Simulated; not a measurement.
## Is Hf2Ta in the C11b ordering a stable metal?

The plan: relax Hf2Ta in the C11b ordering, check its phonons, and, if the lattice is stable, compute its Eliashberg function and ρ(T).

Method: DFT LDA, scalar-relativistic, plane waves, PAW.

The structure was built from a prototype and need not be the compound's stable phase.

### 1. The starting structure

It takes space group I4/mmm (No. 139, tetragonal). Conventional cell: a = 3.477 Å, b = 3.477 Å, c = 10.430 Å, α = 90.00°, β = 90.00°, γ = 90.00°. Nearest to Ta lie 8 Hf at 3.01 Å. Hf has 4 Ta at 3.01 Å and 4 Hf at 3.01 Å nearest. Farther neighbours are not listed.

### 2. Rough relaxation

The start is far from rest, so a relaxation with loose thresholds does the first part.

File input.yaml:

```yaml
crystal:
  lattice:
    - [3.47651, 0.0, 0.0]
    - [0.0, 3.47651, 0.0]
    - [1.73825, 1.73825, 5.21476]
  atoms:
    - { symbol: Ta, position: [0.0, 0.0, 0.0] }
    - { symbol: Hf, position: [0.66666667, 0.66666667, 0.66666667] }
    - { symbol: Hf, position: [0.33333333, 0.33333333, 0.33333333] }
kpoints:
  mp_grid: { grid: [6, 6, 6] }
hamiltonian:
  xc: lda
scf:
  occupations: { method: gaussian, width: 0.1 }
output:
  forces: true
  stress: true
  eigenvalues: true
relax:
  adjacent_minimum: "off"
  f_tol: 0.05
  max_steps: 80
  cell: { stress_tol: 0.5 }
```

The run is started by

```console
$ dft run input.yaml --threads 4 --pin off --max-ram 8192MiB --backend cpu --events-out ev --progress --plain --runs-dir out
```

Numbers of over 12 decimals in the logs are rounded to 6 here.

Output:

```text
The last accepted step is kept in <dir> (removed where the run ends without a failure and the disk answers)
Engine: dft, aarch64-unknown-linux-gnu
Pseudopotentials: kind: paw
Pseudopotential: Ta, paw, valence charge 13, recommended cutoff 420 eV (normal), Ta.paw
Pseudopotential: Hf, paw, valence charge 26, recommended cutoff 420 eV (normal), Hf.paw
Functional definition: SPW92
  exchange = slater_x
  correlation = pw_c
Crystal: 3 atoms, lattice volume = 63.026 Å³
Basis set: ecut = 420 eV, 1209 PW (Γ)
Bands: 39, of which v1, the nominal top of the filled ones, is band 33 counted from 1 (32 counted from 0)
Symmetry: 16 space group operations
Space group: I4/mmm (ITA 139), of the structure as read, at distance tolerance 4.0e-5 Å
k-points: 30 of 216
Non-local potential: Ta, projectors of the file, l = 0: 3, l = 1: 2, l = 2: 2, l = 3: 1
Non-local potential: Hf, projectors of the file, l = 0: 3, l = 1: 2, l = 2: 2, l = 3: 3
PAW form: soft (Blöchl's): semilocal exchange-correlation on the pseudo side does not see the compensation charge
PAW frozen core: Ta, regenerated for the run's functional, and the local potential with it (the file was generated under x = pbe(κ = 0.804, μ = 0.219515), c = pbe(β = 0.066725))
PAW frozen core: Hf, regenerated for the run's functional, and the local potential with it (the file was generated under x = pbe(κ = 0.804, μ = 0.219515), c = pbe(β = 0.066725))
PAW one-centre angular grid: Ta, 590 points (default); XC on 64 Gauss nodes
PAW one-centre angular grid: Hf, 590 points (default); XC on 64 Gauss nodes
Initial density: superposition of atomic densities (neutral atoms: chi_scale 0, normalization atom), corrected by the library's trained network
Initial wavefunctions: pseudopotential atomic-orbital guess
Functional: x = slater, c = lda
SCF iter   1: F=—  HF=-40635.594256 eV  |F-HF|=—  |Δ(HF+E_count)|=         —  Δρ=7.19e-3  dr2=8.20e-2  ethr=1.77e-3  ⟨swp⟩=4.5  Hψ=4265  notcnv=0
preconditioner: auto → Kerker (q_TF=auto, 2.742 Å⁻¹)  [metal: Δε(μ)=0.038 eV  Ē_g=17.742 eV  σ=0.100 eV  W_gap=0.21  n_scr=24 (ndim 8)  ℏωp=35.9 eV  f_vac=0.000  D(μ)=4.91/eV (n_scr^D=54)]
SCF iter   2: F=—  HF=-40635.585203 eV  |F-HF|=—  |Δ(HF+E_count)|=   9.05e-3  Δρ=3.56e-3  dr2=7.49e-3  ethr=1.26e-4  ⟨swp⟩=1.2  Hψ=1419  notcnv=0
SCF iter   3: F=—  HF=-40635.584267 eV  |F-HF|=—  |Δ(HF+E_count)|=   9.36e-4  Δρ=1.74e-3  dr2=2.21e-3  ethr=1.15e-5  ⟨swp⟩=2.0  Hψ=1573  notcnv=0
SCF iter   4: F=—  HF=-40635.583709 eV  |F-HF|=—  |Δ(HF+E_count)|=   5.57e-4  Δρ=8.26e-4  dr2=3.64e-4  ethr=3.40e-6  ⟨swp⟩=2.0  Hψ=1747  notcnv=0
SCF iter   5: F=—  HF=-40635.583615 eV  |F-HF|=—  |Δ(HF+E_count)|=   9.40e-5  Δρ=1.64e-4  dr2=7.46e-6  ethr=5.59e-7  ⟨swp⟩=2.3  Hψ=1825  notcnv=0
SCF iter   6: F=—  HF=-40635.583627 eV  |F-HF|=—  |Δ(HF+E_count)|=   1.11e-5  Δρ=3.56e-5  dr2=4.95e-7  ethr=1.15e-8  ⟨swp⟩=2.2  Hψ=2057  notcnv=0
SCF iter   7: F=-40635.583626 eV  HF=-40635.583626 eV  |F-HF|=7.29e-9  |Δ(HF+E_count)|=   8.40e-7  Δρ=6.59e-6  dr2=2.08e-8  ethr=1.54e-10  ⟨swp⟩=8.6  Hψ=5627  notcnv=0
SCF 1 converged in 7 iterations: F = -40635.583626 eV  dr2 = 2.08e-8
  greatest PAW one-centre occupation: 1.000 electrons in one spin orbital (limit 2), on the Ta atom at site 0 (counted from 0), in its partial waves of l = 0
relax step   1: F+E_penalty+E_count = -40635.58362573 eV  Δ(F+E_penalty+E_count) = +0.000e0 eV  max|allowed force component| = 1.189e0 eV/Å  Δτ_max = 0.0000 Å  P = -10.955 GPa  Ω = 63.026 Å³  (7 SCF iters, dr2 threshold 1.00e-7 eV, accepted)
Crystal: 3 atoms, lattice volume = 54.646 Å³
Basis set: ecut = 420 eV, 1093 PW (Γ)
Initial density: handed on by an earlier stage of this run
Initial wavefunctions: those handed on with the density
SCF iter   1: F=—  HF=-40636.154852 eV  |F-HF|=—  |Δ(HF+E_count)|=         —  Δρ=3.85e-2  dr2=3.41e0  ethr=3.10e-3  ⟨swp⟩=7.5  Hψ=4241  notcnv=0
preconditioner: auto → Kerker (q_TF=auto, 2.808 Å⁻¹)  [metal: Δε(μ)=0.031 eV  Ē_g=17.731 eV  σ=0.100 eV  W_gap=0.17  n_scr=24 (ndim 8)  ℏωp=38.6 eV  f_vac=0.000  D(μ)=5.77/eV (n_scr^D=78)]
SCF iter   2: F=—  HF=-40635.798432 eV  |F-HF|=—  |Δ(HF+E_count)|=   3.56e-1  Δρ=1.28e-2  dr2=3.89e-1  ethr=3.10e-3  ⟨swp⟩=2.2  Hψ=1572  notcnv=0  defer=39
SCF iter   3: F=—  HF=-40635.737699 eV  |F-HF|=—  |Δ(HF+E_count)|=   6.07e-2  Δρ=5.53e-3  dr2=6.67e-2  ethr=5.99e-4  ⟨swp⟩=2.9  Hψ=1844  notcnv=0  defer=41
SCF iter   4: F=—  HF=-40635.725406 eV  |F-HF|=—  |Δ(HF+E_count)|=   1.23e-2  Δρ=2.79e-3  dr2=7.00e-3  ethr=1.03e-4  ⟨swp⟩=2.0  Hψ=1935  notcnv=0  defer=41
SCF iter   5: F=—  HF=-40635.721070 eV  |F-HF|=—  |Δ(HF+E_count)|=   4.34e-3  Δρ=9.66e-4  dr2=4.25e-4  ethr=1.08e-5  ⟨swp⟩=2.0  Hψ=1873  notcnv=0  defer=41
SCF iter   6: F=—  HF=-40635.720954 eV  |F-HF|=—  |Δ(HF+E_count)|=   1.16e-4  Δρ=3.91e-4  dr2=1.15e-4  ethr=6.54e-7  ⟨swp⟩=2.0  Hψ=2100  notcnv=0  defer=41
SCF iter   7: F=—  HF=-40635.720930 eV  |F-HF|=—  |Δ(HF+E_count)|=   2.44e-5  Δρ=9.66e-5  dr2=7.43e-6  ethr=1.78e-7  ⟨swp⟩=2.0  Hψ=1771  notcnv=0  defer=39
SCF iter   8: F=-40635.720927 eV  HF=-40635.720927 eV  |F-HF|=4.68e-8  |Δ(HF+E_count)|=   2.31e-6  Δρ=1.57e-5  dr2=1.36e-7  ethr=4.62e-10  ⟨swp⟩=8.4  Hψ=5920  notcnv=0
the search or the solves at the SCF's close seem to have found levels that the self-consistency loop had missed (the run counts 2). By its estimate they hold under 1e-12 electrons; where the run keeps them, the occupations were computed again with them
SCF 2 converged in 8 iterations: F = -40635.720927 eV  dr2 = 1.36e-7
relax step   2: F+E_penalty+E_count = -40635.72092738 eV  Δ(F+E_penalty+E_count) = -1.373e-1 eV  max|allowed force component| = 1.257e0 eV/Å  Δτ_max = 0.1686 Å  P = +11.735 GPa  Ω = 54.646 Å³  energy of the carried Pulay correction = +1.711e-3 eV  (8 SCF iters, dr2 threshold 3.00e-7 eV, accepted)
Crystal: 3 atoms, lattice volume = 58.481 Å³
Basis set: ecut = 420 eV, 1161 PW (Γ)
iter 1 solved again at ethr=1.92e-3 eV; its pass at ethr=3.10e-3 eV (dr2=1.25e0 eV) is discarded
SCF iter   1: F=—  HF=-40636.058640 eV  |F-HF|=—  |Δ(HF+E_count)|=         —  Δρ=2.17e-2  dr2=1.25e0  ethr=1.92e-3  ⟨swp⟩=1.0  Hψ=6193  notcnv=0
preconditioner: auto → Kerker (q_TF=auto, 2.777 Å⁻¹)  [metal: Δε(μ)=0.010 eV  Ē_g=17.883 eV  σ=0.100 eV  W_gap=0.06  n_scr=24 (ndim 8)  ℏωp=37.3 eV  f_vac=0.000  D(μ)=5.19/eV (n_scr^D=62)]
SCF iter   2: F=—  HF=-40635.921305 eV  |F-HF|=—  |Δ(HF+E_count)|=   1.37e-1  Δρ=7.85e-3  dr2=1.69e-1  ethr=1.92e-3  ⟨swp⟩=2.3  Hψ=1516  notcnv=0
SCF iter   3: F=—  HF=-40635.898354 eV  |F-HF|=—  |Δ(HF+E_count)|=   2.30e-2  Δρ=2.66e-3  dr2=1.23e-2  ethr=2.60e-4  ⟨swp⟩=2.9  Hψ=1930  notcnv=0  defer=3
SCF iter   4: F=—  HF=-40635.894698 eV  |F-HF|=—  |Δ(HF+E_count)|=   3.66e-3  Δρ=1.70e-3  dr2=3.16e-3  ethr=1.89e-5  ⟨swp⟩=2.1  Hψ=1970  notcnv=0  defer=3
SCF iter   5: F=—  HF=-40635.893531 eV  |F-HF|=—  |Δ(HF+E_count)|=   1.17e-3  Δρ=4.31e-4  dr2=1.89e-4  ethr=4.86e-6  ⟨swp⟩=2.0  Hψ=1792  notcnv=0  defer=3
SCF iter   6: F=—  HF=-40635.893500 eV  |F-HF|=—  |Δ(HF+E_count)|=   3.12e-5  Δρ=2.24e-4  dr2=7.93e-5  ethr=2.91e-7  ⟨swp⟩=2.0  Hψ=2116  notcnv=0  defer=3
SCF iter   7: F=—  HF=-40635.893492 eV  |F-HF|=—  |Δ(HF+E_count)|=   7.51e-6  Δρ=2.47e-5  dr2=4.40e-7  ethr=1.22e-7  ⟨swp⟩=2.0  Hψ=1291  notcnv=0  defer=3
SCF iter   8: F=-40635.893491 eV  HF=-40635.893491 eV  |F-HF|=7.72e-8  |Δ(HF+E_count)|=   7.83e-7  Δρ=1.01e-5  dr2=1.01e-7  ethr=4.62e-10  ⟨swp⟩=7.3  Hψ=5440  notcnv=0
SCF 3 converged in 8 iterations: F = -40635.893491 eV  dr2 = 1.01e-7
relax step   3: F+E_penalty+E_count = -40635.89349119 eV  Δ(F+E_penalty+E_count) = -1.726e-1 eV  max|allowed force component| = 3.571e-1 eV/Å  Δτ_max = 0.0903 Å  P = -1.424 GPa  Ω = 58.481 Å³  energy of the carried Pulay correction = +8.985e-4 eV  (8 SCF iters, dr2 threshold 3.00e-7 eV, accepted)
[...]
relax step   4: F+E_penalty+E_count = -40635.90631982 eV  Δ(F+E_penalty+E_count) = -1.283e-2 eV  max|allowed force component| = 4.826e-2 eV/Å  Δτ_max = 0.0299 Å  P = -0.787 GPa  Ω = 58.416 Å³  energy of the carried Pulay correction = +9.121e-4 eV  (7 SCF iters, dr2 threshold 3.00e-7 eV, accepted)
[...]
relax step   5: F+E_penalty+E_count = -40635.90713965 eV  Δ(F+E_penalty+E_count) = -8.198e-4 eV  max|allowed force component| = 2.877e-2 eV/Å  Δτ_max = 0.0032 Å  P = +0.066 GPa  Ω = 58.074 Å³  energy of the carried Pulay correction = +9.824e-4 eV  (6 SCF iters, dr2 threshold 3.00e-7 eV, accepted)
Initial wavefunctions: pseudopotential atomic-orbital guess (no wavefunctions were taken with the density)
iter 1 solved again at ethr=6.15e-9 eV; its pass at ethr=3.10e-3 eV (dr2=3.99e-6 eV) is discarded
SCF iter   1: F=—  HF=-40635.906252 eV  |F-HF|=—  |Δ(HF+E_count)|=         —  Δρ=8.32e-5  dr2=4.90e-7  ethr=6.15e-9  ⟨swp⟩=3.6  Hψ=7647  notcnv=0
preconditioner: auto → Kerker (q_TF=auto, 2.780 Å⁻¹)  [metal: Δε(μ)=0.035 eV  Ē_g=17.807 eV  σ=0.100 eV  W_gap=0.20  n_scr=24 (ndim 8)  ℏωp=37.4 eV  f_vac=0.000  D(μ)=4.38/eV (n_scr^D=52)]
SCF iter   2: F=—  HF=-40635.906251 eV  |F-HF|=—  |Δ(HF+E_count)|=   1.34e-6  Δρ=5.55e-5  dr2=8.45e-7  ethr=7.53e-10  ⟨swp⟩=3.0  Hψ=2361  notcnv=0
SCF iter   3: F=—  HF=-40635.906251 eV  |F-HF|=—  |Δ(HF+E_count)|=   1.70e-7  Δρ=3.10e-5  dr2=1.50e-7  ethr=7.53e-10  ⟨swp⟩=2.0  Hψ=1957  notcnv=0
SCF iter   4: F=—  HF=-40635.906250 eV  |F-HF|=—  |Δ(HF+E_count)|=   1.91e-8  Δρ=7.04e-6  dr2=1.18e-8  ethr=2.31e-10  ⟨swp⟩=3.0  Hψ=1985  notcnv=0
SCF iter   5: F=-40635.906250 eV  HF=-40635.906250 eV  |F-HF|=2.98e-10  |Δ(HF+E_count)|=   1.73e-9  Δρ=1.02e-6  dr2=2.84e-10  ethr=4.62e-12  ⟨swp⟩=3.0  Hψ=4837  notcnv=0
SCF 6 converged in 5 iterations: F = -40635.906250 eV  dr2 = 2.84e-10
relax step   6: F+E_penalty+E_count = -40635.90625048 eV  Δ(F+E_penalty+E_count) = +8.892e-4 eV  max|allowed force component| = 2.940e-2 eV/Å  Δτ_max = 0.0000 Å  P = +0.059 GPa  Ω = 58.074 Å³  stress off target by 2.55e-1 GPa  SCF on the basis re-selected at this cell (its energy is not comparable with the rows above)  (5 SCF iters)
basis re-selected at this cell: Δ(F+E_penalty+E_count) = +8.892e-4 eV, ΔP = -0.007 GPa vs the last step (what re-selecting the basis moved, of the pressure what is left beyond the Pulay correction that the steps carried, after the strain that the cell walked since its last selection, with what the two solves' SCF thresholds leave and, on support functions, any second-order correction that the steps lacked; it is no m [...]
SCF converged after 5 iterations
Free energy (F): -40635.906250 eV
Harris-Foulkes:  -40635.906250 eV  (|F-HF|=2.98e-10)
Internal energy: -40635.884348 eV  (E = F + TS)
E sigma→0 (E₀):  -40635.895299 eV
Entropy (-TS):   -0.021903 eV (-7.301 meV/atom)
Fermi energy:    20.679125 eV
--- Per-component energies (eV) ---
  E_band       = 67.249596
  E_kinetic    = 1225.518915
  E_local      = -10713.179601  (includes V_loc(G=0)·N_el)
  E_nonlocal   = -2443.235465
  E_hartree    = 5016.949843
  E_xc         = -814.946704
  E_vxc        = -741.064763  (∫ρ·V_xc dr)
  E_paw        = -21522.760900  (= ΣΔE_a)
  E_vpaw       = 2705.309858  (= ΣTr[D̂ρ^β])
  E_aug_tail   = 0.000165  (compensation charges beyond the density's cutoff)
  E_ewald      = -11389.403989
  E_core_change = 5.173388  (= ΣΔE_core)
  E_smearing   = -0.021903  (= −TS)
  E_closure    = 0.000000  (closes the sum)
  Σ components = -40635.906250   (vs F -40635.906250, Δ=0.00e0)
--- Forces (eV/Å), atoms counted from 1 ---
  atom   1  Ta     0.00000000     0.00000000     0.00000000
  atom   2  Hf     0.00000001     0.00000001    -0.02939560
  atom   3  Hf    -0.00000001    -0.00000001     0.02939560
  max |Σ_I F_I| component: 3.47e-18 eV/Å
--- Stress (GPa, compression-positive) ---
       -0.038507       0.000000      -0.000000
        0.000000      -0.038507      -0.000000
       -0.000000      -0.000000       0.254862
  P = ⅓ Tr σ = 0.0593 GPa (0.593 kbar)
--- Band table (eV; the first three rows and the last of 30) ---
  k-point 0: bands = [... 29 lower, 18.4102, 19.2035, 21.4832, 21.8904, 21.8904, 23.4128, 23.4128, 23.6192, ... 2 higher]
  k-point 1: bands = [... 29 lower, 18.1235, 19.7963, 21.5853, 21.8236, 21.8236, 22.5982, 22.5982, 24.6958, ... 2 higher]
  k-point 2: bands = [... 29 lower, 17.6315, 20.9235, 21.6928, 21.6928, 21.8444, 22.0606, 22.0606, 23.6909, ... 2 higher]
  k-point 29: bands = [... 29 lower, 19.7188, 19.8003, 19.8198, 19.9767, 21.3057, 21.9687, 24.3411, 25.0137, ... 2 higher]
--- Relaxed structure (5 steps of the walk, 5 accepted, 1 SCFs on fresh bases) ---
  F+E_penalty+E_count = -40635.90625048 eV   max|allowed force component| = 2.940e-2 eV/Å   (the final SCF, on the basis selected at the relaxed cell)
  cell:  # Å, volume = 58.0739 Å³
    - [3.407701, -3.915990695899724e-13, 1.6336808577707543e-6]
    - [-3.915990695913456e-13, 3.407701, 1.6336808577736202e-6]
    - [1.703848, 1.703848, 5.001017]
  atoms:
    - { symbol: Ta, position: [1.1088516055166942e-19, 1.1088579504285928e-19, -2.2177095730523956e-19] }
    - { symbol: Hf, position: [0.655982, 0.655982, 0.688035] }
    - { symbol: Hf, position: [0.344018, 0.344018, 0.311965] }
```

Elapsed: 5.8 s, on 4 threads of Arm Neoverse V2, shared host; peak memory 0.42 GiB; 21 s of CPU time.

Relaxation path:

```
step  energy less that of the first step (eV)  largest force component (eV/Å)  pressure (GPa)  volume (Å³)
   1                                   0.0000                          1.1887          -10.96        63.03
   2                                  -0.1373                          1.2567           11.73        54.65
   3                                  -0.3099                          0.3571           -1.42        58.48
   4                                  -0.3227                          0.0483           -0.79        58.42
   5                                  -0.3235                          0.0288            0.07        58.07
  6*                                  -0.3226                          0.0294            0.06        58.07
```

Relaxation steps marked * repeat the geometry before them on a plane-wave basis chosen anew for their cell, so energy and pressure can jump there.

The run keeps the 16 symmetry operations that it works with, so distortions that break them were not tested.

```csv
"conventional cell, symmetrised",before,after,change
a (Å),3.477,3.408,-2.0 %
b (Å),3.477,3.408,-2.0 %
c (Å),10.430,10.002,-4.1 %
volume (Å³/atom),21.01,19.36,-7.9 %
```

The atoms that moved most (Å, as changes of fractional coordinates times the final cell):

| atom | dx | dy | dz | length |
| --- | --- | --- | --- | --- |
| Hf3 | 0.000 | 0.000 | -0.107 | 0.107 |
| Hf2 | 0.000 | 0.000 | 0.107 | 0.107 |

The relaxed structure:

```
Ta Hf
1.0
     3.40770    0.00000    0.00000
     0.00000    3.40770    0.00000
     1.70385    1.70385    5.00102
Ta Hf
1 2
Direct
  0.00000 0.00000 0.00000
  0.65598 0.65598 0.68804
  0.34402 0.34402 0.31196
```

This step gave:

* pressure: 0.05928 GPa
* volume per atom: 19.36 Å³
* metallic on mesh: yes
* gap on the k-mesh: 0 eV

The largest force is now 0.029 eV/Å and the largest stress component 0.25 GPa.

### 3. Relaxation

The structure is brought to rest under this functional.

input.yaml, the sections that differ from step 2:

```yaml
crystal:
  lattice:
    - [3.4077014359, 0.0, 1.6337e-06]
    - [0.0, 3.4077014359, 1.6337e-06]
    - [1.7038483204, 1.7038483204, 5.001017208]
  atoms:
    - { symbol: Ta, position: [0.0, 0.0, 0.0] }
    - { symbol: Hf, position: [0.6559824112, 0.6559824112, 0.6880351777] }
    - { symbol: Hf, position: [0.3440175888, 0.3440175888, 0.3119648223] }
kpoints:
  mp_grid: { grid: [10, 10, 10] }
relax:
  adjacent_minimum: "off"
  f_tol: 0.005
  max_steps: 80
  cell: { stress_tol: 0.05 }
# hamiltonian, scf, output: as in step 2
```

Output:

```text
[the first part of the log is left out]
  E_paw        = -21522.762154  (= ΣΔE_a)
  E_vpaw       = 2705.277278  (= ΣTr[D̂ρ^β])
  E_aug_tail   = 0.000162  (compensation charges beyond the density's cutoff)
  E_ewald      = -11389.973730
  E_core_change = 5.173388  (= ΣΔE_core)
  E_smearing   = -0.022856  (= −TS)
  E_closure    = -0.000000  (closes the sum)
  Σ components = -40635.924524   (vs F -40635.924524, Δ=0.00e0)
--- Forces (eV/Å), atoms counted from 1 ---
  atom   1  Ta     0.00000000    -0.00000000     0.00000000
[...]
0.000000       0.000000       0.015592
  P = ⅓ Tr σ = 0.0377 GPa (0.377 kbar)
--- Band table (eV; the first three rows and the last of 102) ---
[...]
--- Relaxed structure (4 steps of the walk, 3 accepted, 1 SCFs on fresh bases) ---
[...]
cell:  # Å, volume = 58.0282 Å³
    - [3.398109, -3.9050532903332135e-13, 1.6290988378485452e-6]
    - [-3.9050532903322826e-13, 3.398109, 1.629098837848351e-6]
    - [1.699052, 1.699052, 5.025331]
  atoms:
    - { symbol: Ta, position: [0, 0, 0] }
    - { symbol: Hf, position: [0.656672, 0.656672, 0.686657] }
    - { symbol: Hf, position: [0.343328, 0.343328, 0.313343] }
```

Elapsed: 13 s, on 4 threads; peak memory 0.52 GiB; 51 s of CPU time.

Relaxation path:

| step | energy less that of the first step (eV) | largest force component (eV/Å) | pressure (GPa) | volume (Å³) |
| --- | --- | --- | --- | --- |
| 1 | 0.0000 | 0.1095 | 0.08 | 58.07 |
| 2 | 0.0033 | 0.2473 | -0.12 | 57.93 |
| 3 | -0.0012 | 0.0030 | -0.01 | 58.04 |
| 4 | -0.0013 | 0.0013 | 0.04 | 58.03 |
| 5 | -0.0013 | 0.0013 | 0.04 | 58.03 |

The log counts 1 steps on a newly chosen plane-wave basis, not all of them marked here; energy and pressure can jump at such steps. Relaxation step 2 was tried and not accepted.

| conventional cell, symmetrised | before | after | change |
| --- | --- | --- | --- |
| a (Å) | 3.408 | 3.398 | -0.3 % |
| b (Å) | 3.408 | 3.398 | -0.3 % |
| c (Å) | 10.002 | 10.051 | +0.5 % |
| volume (Å³/atom) | 19.36 | 19.34 | -0.1 % |

Final coordinates:

```xyz
3
Lattice="3.3981 0.0000 0.0000 0.0000 3.3981 0.0000 1.6991 1.6991 5.0253" Properties=species:S:1:pos:R:3 pbc="T T T"
Ta    0.0000    0.0000    0.0000
Hf    3.3981    3.3981    3.4507
Hf    1.6991    1.6991    1.5747
```

Numbers from this step:

```
pressure        : 0.03768 GPa
volume per atom : 19.34 Å³
```

The largest force is now 0.0013 eV/Å and the largest stress component 0.049 GPa.

[end of part 1 of 3]

[Logs are printed without paths, hosts, clocks, repeated set-up lines and the standing remarks that a program may print on its own settings, such as how far it seeks lower states.]

[Hosts, paths, dates, database ids (printed as entryN), source tags and the programs' standing remarks are cut or masked in the printed files.]
